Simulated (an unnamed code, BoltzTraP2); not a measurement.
# HfC (invented, zincblende type): deformation potentials from strained cells

Wanted: volume and shear deformation potentials of HfC (invented, zincblende type), with elastic constants from the same runs. The cell was relaxed beforehand at this level; its volume lies 30.0 % under that of the starting entry.

Calculated with the unnamed code; DFT PBE, scalar-relativistic, plane waves, PAW.

This is a report of a sequence of runs, with most program output left out.

## (1) Starting point

It takes space group F-43m (No. 216, cubic). The conventional cell has a = 5.044 Å, b = 5.044 Å, c = 5.044 Å, α = 90.00°, β = 90.00°, γ = 90.00°. Nearest to Hf lie 4 C at 2.18 Å. Nearest to C lie 4 Hf at 2.18 Å. Farther neighbours are not listed.

## (2) Tight relaxation

The runs that follow take small differences, which need a base closer to rest than an ordinary relaxation gives.

input.yaml reads:

```yaml
crystal:
  lattice:
    - [0.0, 2.522177984, 2.522177984]
    - [2.522177984, 0.0, 2.522177984]
    - [2.522177984, 2.522177984, 0.0]
  atoms:
    - { symbol: Hf, position: [0.0, 0.0, 0.0] }
    - { symbol: C, position: [0.75, 0.75, 0.75] }
kpoints:
  mp_grid: { grid: [12, 12, 12] }
hamiltonian:
  xc: pbe
scf:
  occupations: { method: fixed }
output:
  forces: true
  stress: true
  eigenvalues: true
  write_density: true
  write_potential: true
  elf: true
  volumetric_format: npy
relax:
  adjacent_minimum: "off"
  f_tol: 0.001
  max_steps: 60
  cell: { stress_tol: 0.01 }
```

Launch:

```sh
dft run input.yaml --threads 2 --pin off --max-ram 5120MiB --backend cpu --events-out ev --progress --plain --runs-dir out
```

Elapsed: 8.5 s, on 2 threads of Intel Xeon Platinum 8488C (Sapphire Rapids), shared host; peak memory 0.42 GiB.

Little changed from the start: no atom moved by 0.005 Å and no cell edge by 0.1 %.

This step gave:

| Item | Value |
| --- | --- |
| free energy | -15972.8708 eV |
| pressure | 0.003328 GPa |
| energy per atom | -7986.4354 eV |
| volume per atom | 16.04 Å³ |
| VBM k | 0.25, -0.5, -0.25 |
| CBM k | 0.25, -0.5, -0.25 |
| gap on the ground-state mesh | 0.2891 eV |
| direct gap on the ground-state mesh | 0.2891 eV |

## (3) Effective masses

The curvature is taken from levels at small steps around each extremum, in 13 directions and at two step lengths.

input.yaml reads:

```yaml
crystal:
  lattice:
    - [0.0, 2.5220998264, 2.5220998264]
    - [2.5220998264, 0.0, 2.5220998264]
    - [2.5220998264, 2.5220998264, 0.0]
  atoms:
    - { symbol: Hf, position: [0.0, 0.0, 0.0] }
    - { symbol: C, position: [0.75, 0.75, 0.75] }
kpoints:
  mp_grid: { grid: [12, 12, 12] }
hamiltonian:
  xc: pbe
scf:
  occupations: { method: gaussian, width: 0.01 }
  n_extra_bands: 8
output:
  eigenvalues: true
  eigenstates:
    kpoints:
      - [0.250006029, -0.5, -0.249993971]
      - [0.250006029, -0.496788763, -0.246782734]
      - [0.253217266, -0.5, -0.246782734]
      - [0.253217266, -0.496788763, -0.249993971]
      - [0.252276716, -0.497729312, -0.245452596]
      - [0.247735341, -0.497729312, -0.249993971]
      - [0.252276716, -0.495458625, -0.247723284]
      - [0.247735341, -0.5, -0.247723284]
      [... 98 more points cut here ...]
checkpoint:
  read: start.run
  write: ck
  compress: false
  write_wavefunctions: false
  write_every: 100000
```

Elapsed: 3.1 s, on 2 threads; peak memory 0.41 GiB.

This step gave:

* gap: 0.2891 eV
* least direct gap at the extrema: 0.2891 eV

Principal masses from central differences at 0.008 and 0.03 1/Å; none where several bands meet, where no mass tensor could be fitted or where the gap at the point is too small for a parabola. Band extrema:

```
      band  point    k1    k2     k3  valleys in the zone  degeneracy  E - E_VBM (eV)  direct gap there (eV)  m1 (m_e)  m2 (m_e)  m3 (m_e)  DOS mass of one valley (m_e)  conductivity mass (m_e)  non-parabolicity (1/eV)
conduction      W  0.25  -0.5  -0.25                    6           1          0.2891                 0.2891     0.337     0.337      3.32                         0.723                    0.482                        -
   valence      W  0.25  -0.5  -0.25                    6           1               0                 0.2891     0.524     0.525      5.79                          1.17                    0.753                        -
```

The refined gap is 0.289 eV, within a few meV of the value on the ground-state mesh. Spin–orbit coupling is left out, and with these heavy atoms it can move the edges and change the masses.

## (4) Strained cell: uniform, +0.5 %

Uniform scaling of the cell gives the volume potentials and the stiffness against it.

The cell differs from the one that the last finished run ended in (a 3.567 → 3.585 Å, b 3.567 → 3.585 Å, c 3.567 → 3.585 Å).

input.yaml reads:

```yaml
crystal:
  lattice:
    - [0.0, 2.5347103255, 2.5347103255]
    - [2.5347103255, 0.0, 2.5347103255]
    - [2.5347103255, 2.5347103255, 0.0]
  atoms:
    - { symbol: Hf, position: [0.0, 0.0, 0.0] }
    - { symbol: C, position: [0.75, 0.75, 0.75] }
kpoints:
  mp_grid: { grid: [10, 10, 10] }
hamiltonian:
  xc: pbe
scf:
  occupations: { method: gaussian, width: 0.01 }
  n_extra_bands: 6
output:
  forces: true
  stress: true
  eigenvalues: true
  eigenstates:
    kpoints:
      - [-0.250006029, 0.5, 0.249993971]
      - [0.5, -0.250006029, 0.249993971]
      - [-0.250006029, 0.249993971, 0.5]
      - [-0.250763553, 0.5, 0.249236447]
      - [0.5, -0.250763553, 0.249236447]
      - [-0.250763553, 0.249236447, 0.5]
      - [0.5, 0.249236447, -0.250763553]
      - [0.249236447, -0.250763553, 0.5]
      - [0.249236447, 0.5, -0.250763553]
  write_potential: true
  volumetric_format: npy
```

Run time: 1.6 s. Hardware: 2 threads; peak memory 0.39 GiB; 2.9 s of CPU time.

From the run's Fermi level; bands 1 to 15 are filled. Levels at the listed points:

```
     k1       k2       k3  band 13 (eV)  band 14 (eV)  band 15 (eV)  band 16 (eV)  band 17 (eV)  band 18 (eV)
  -0.25      0.5     0.25        -2.916        -2.102       -0.1617        0.1511         3.331         4.836
    0.5    -0.25     0.25        -2.916        -2.102       -0.1617        0.1511         3.331         4.836
  -0.25     0.25      0.5        -2.916        -2.102       -0.1617        0.1511         3.331         4.836
-0.2508      0.5   0.2492        -2.916        -2.102       -0.1617        0.1511         3.331         4.836
    0.5  -0.2508   0.2492        -2.916        -2.102       -0.1617        0.1511         3.331         4.836
-0.2508   0.2492      0.5        -2.916        -2.102       -0.1617        0.1511         3.331         4.836
    0.5   0.2492  -0.2508        -2.916        -2.102       -0.1617        0.1511         3.331         4.836
 0.2492  -0.2508      0.5        -2.916        -2.102       -0.1617        0.1511         3.331         4.836
 0.2492      0.5  -0.2508        -2.916        -2.102       -0.1617        0.1511         3.331         4.836
```

The pressure is -2.27 GPa.

The run ends at a pressure of -2.27 GPa.

## (5) Strained cell: uniform, -0.5 %

The opposite sign, so that central differences cancel the even orders.

The cell differs from the one that the last finished run ended in (a 3.585 → 3.549 Å, b 3.585 → 3.549 Å, c 3.585 → 3.549 Å).

input.yaml, as its differences from that of step 4:

```diff
@@ -2,5 +2,5 @@
   lattice:
-    - [0.0, 2.5347103255, 2.5347103255]
-    - [2.5347103255, 0.0, 2.5347103255]
-    - [2.5347103255, 2.5347103255, 0.0]
+    - [0.0, 2.5094893272, 2.5094893272]
+    - [2.5094893272, 0.0, 2.5094893272]
+    - [2.5094893272, 2.5094893272, 0.0]
   atoms:
```

Elapsed: 1.5 s, on 2 threads; peak memory 0.39 GiB.

From the run's Fermi level; bands 1 to 15 are filled. Levels at the listed points:

```
     k1       k2       k3  band 13 (eV)  band 14 (eV)  band 15 (eV)  band 16 (eV)  band 17 (eV)  band 18 (eV)
  -0.25      0.5     0.25         -3.01        -2.128       -0.1403        0.1281         3.418         4.994
    0.5    -0.25     0.25         -3.01        -2.128       -0.1403        0.1281         3.418         4.994
  -0.25     0.25      0.5         -3.01        -2.128       -0.1403        0.1281         3.418         4.994
-0.2508      0.5   0.2492         -3.01        -2.128       -0.1403        0.1281         3.418         4.994
    0.5  -0.2508   0.2492         -3.01        -2.128       -0.1403        0.1281         3.418         4.994
-0.2508   0.2492      0.5         -3.01        -2.128       -0.1403        0.1281         3.418         4.994
    0.5   0.2492  -0.2508         -3.01        -2.128       -0.1403        0.1281         3.418         4.994
 0.2492  -0.2508      0.5         -3.01        -2.128       -0.1403        0.1281         3.418         4.994
 0.2492      0.5  -0.2508         -3.01        -2.128       -0.1403        0.1281         3.418         4.994
```

The pressure is 2.40 GPa.

The run ends at a pressure of 2.40 GPa.

## (6) Strained cell: along z, +0.5 %

A stretch along z lowers the symmetry: it can split degenerate edges and shift valleys on the z axis against those on x and y.

The cell differs from the one that the last finished run ended in (a 3.549 → 3.576 Å, b 3.549 → 3.576 Å, c 3.549 → 3.567 Å).

input.yaml, as its differences from that of step 5:

```diff
@@ -2,5 +2,5 @@
   lattice:
-    - [0.0, 2.5094893272, 2.5094893272]
-    - [2.5094893272, 0.0, 2.5094893272]
-    - [2.5094893272, 2.5094893272, 0.0]
+    - [0.0, 2.5220998264, 2.5347103255]
+    - [2.5220998264, 0.0, 2.5347103255]
+    - [2.5220998264, 2.5220998264, 0.0]
   atoms:
```

The job ended after 2.9 s (2 threads; peak memory 0.43 GiB).

From the run's Fermi level; bands 1 to 15 are filled. Levels at the listed points:

```
     k1       k2       k3  band 13 (eV)  band 14 (eV)  band 15 (eV)  band 16 (eV)  band 17 (eV)  band 18 (eV)
  -0.25      0.5     0.25        -2.948        -2.107       -0.1479        0.1401          3.35         4.871
    0.5    -0.25     0.25        -2.948        -2.107       -0.1479        0.1401          3.35         4.871
  -0.25     0.25      0.5        -2.947         -2.12       -0.1721        0.1512         3.379         4.922
-0.2508      0.5   0.2492        -2.948        -2.106       -0.1479        0.1401          3.35         4.871
    0.5  -0.2508   0.2492        -2.948        -2.106       -0.1479        0.1401          3.35         4.871
-0.2508   0.2492      0.5        -2.947         -2.12       -0.1721        0.1512         3.379         4.922
    0.5   0.2492  -0.2508        -2.948        -2.107       -0.1479        0.1402          3.35         4.871
 0.2492  -0.2508      0.5        -2.947         -2.12       -0.1721        0.1512         3.379         4.922
 0.2492      0.5  -0.2508        -2.948        -2.107       -0.1479        0.1402          3.35         4.871
```

At this level the gap is 0.30 eV on the k-mesh of the self-consistent run, which can miss the band edges.

## (7) Strained cell: along z, -0.5 %

The cell differs from the one that the last finished run ended in (a 3.576 → 3.558 Å, b 3.576 → 3.558 Å, γ 59.8 → 60.2°).

input.yaml, as its differences from that of step 6:

```diff
@@ -2,4 +2,4 @@
   lattice:
-    - [0.0, 2.5220998264, 2.5347103255]
-    - [2.5220998264, 0.0, 2.5347103255]
+    - [0.0, 2.5220998264, 2.5094893272]
+    - [2.5220998264, 0.0, 2.5094893272]
     - [2.5220998264, 2.5220998264, 0.0]
```

The job ended after 3 s (2 threads; peak memory 0.43 GiB; 5.6 s of CPU time).

From the run's Fermi level; bands 1 to 15 are filled. Levels at the listed points:

```
     k1       k2       k3  band 13 (eV)  band 14 (eV)  band 15 (eV)  band 16 (eV)  band 17 (eV)  band 18 (eV)
  -0.25      0.5     0.25        -2.982        -2.128       -0.1601         0.136         3.395         4.954
    0.5    -0.25     0.25        -2.982        -2.128       -0.1601         0.136         3.395         4.954
  -0.25     0.25      0.5        -2.983        -2.114       -0.1371         0.126         3.365         4.903
-0.2508      0.5   0.2492        -2.982        -2.128       -0.1601        0.1361         3.395         4.954
    0.5  -0.2508   0.2492        -2.982        -2.128       -0.1601        0.1361         3.395         4.954
-0.2508   0.2492      0.5        -2.983        -2.114       -0.1371         0.126         3.365         4.903
    0.5   0.2492  -0.2508        -2.983        -2.128       -0.1601        0.1359         3.395         4.954
 0.2492  -0.2508      0.5        -2.983        -2.114       -0.1371         0.126         3.365         4.903
 0.2492      0.5  -0.2508        -2.983        -2.128       -0.1601        0.1359         3.395         4.954
```

The run ends at a pressure of 0.78 GPa.

## (8) Strained cell: shear along [111], +0.5 %

A shear along [111] gives the trigonal potential and C44. The ions follow it, since the sublattices can shift against each other.

The cell differs from the one that the last finished run ended in (a 3.558 → 3.585 Å, b 3.558 → 3.585 Å, c 3.567 → 3.585 Å, α 59.9 → 59.3°, β 59.9 → 59.3°, γ 60.2 → 59.3°).

input.yaml, as its differences from that of step 7:

```diff
@@ -2,5 +2,5 @@
   lattice:
-    - [0.0, 2.5220998264, 2.5094893272]
-    - [2.5220998264, 0.0, 2.5094893272]
-    - [2.5220998264, 2.5220998264, 0.0]
+    - [0.0252209983, 2.5347103255, 2.5347103255]
+    - [2.5347103255, 0.0252209983, 2.5347103255]
+    - [2.5347103255, 2.5347103255, 0.0252209983]
   atoms:
@@ -32 +32,5 @@
   volumetric_format: npy
+relax:
+  adjacent_minimum: "off"
+  f_tol: 0.002
+  max_steps: 30
```

The job ended after 8.2 s (2 threads; peak memory 0.46 GiB).

From the run's Fermi level; bands 1 to 15 are filled. Levels at the listed points:

```
     k1       k2       k3  band 13 (eV)  band 14 (eV)  band 15 (eV)  band 16 (eV)  band 17 (eV)  band 18 (eV)
  -0.25      0.5     0.25        -2.964        -2.116       -0.1504        0.1389         3.371         4.919
    0.5    -0.25     0.25        -2.964        -2.116       -0.1504        0.1389         3.371         4.919
  -0.25     0.25      0.5        -2.964        -2.116       -0.1504        0.1389         3.371         4.919
-0.2508      0.5   0.2492        -2.964        -2.115       -0.1504        0.1389         3.371         4.919
    0.5  -0.2508   0.2492        -2.964        -2.115       -0.1504        0.1389         3.371         4.919
-0.2508   0.2492      0.5        -2.964        -2.115       -0.1504        0.1389         3.371         4.919
    0.5   0.2492  -0.2508        -2.964        -2.115       -0.1504        0.1389         3.371         4.919
 0.2492  -0.2508      0.5        -2.964        -2.115       -0.1504        0.1389         3.371         4.919
 0.2492      0.5  -0.2508        -2.964        -2.115       -0.1504        0.1389         3.371         4.919
```

The relaxation ends 0.6 meV an atom lower, with a largest force component of 2.4e-4 eV/Å.

[end of part 1 of 2]

[Launcher and loader lines and one remark on files are left out of these logs.]

[Logs are printed without paths, hosts, clocks, repeated set-up lines and the standing remarks that a program may print on its own settings, such as how far it seeks lower states.]

[Hosts, paths, dates, database ids (printed as entryN), source tags and the programs' standing remarks are cut or masked in the printed files.]
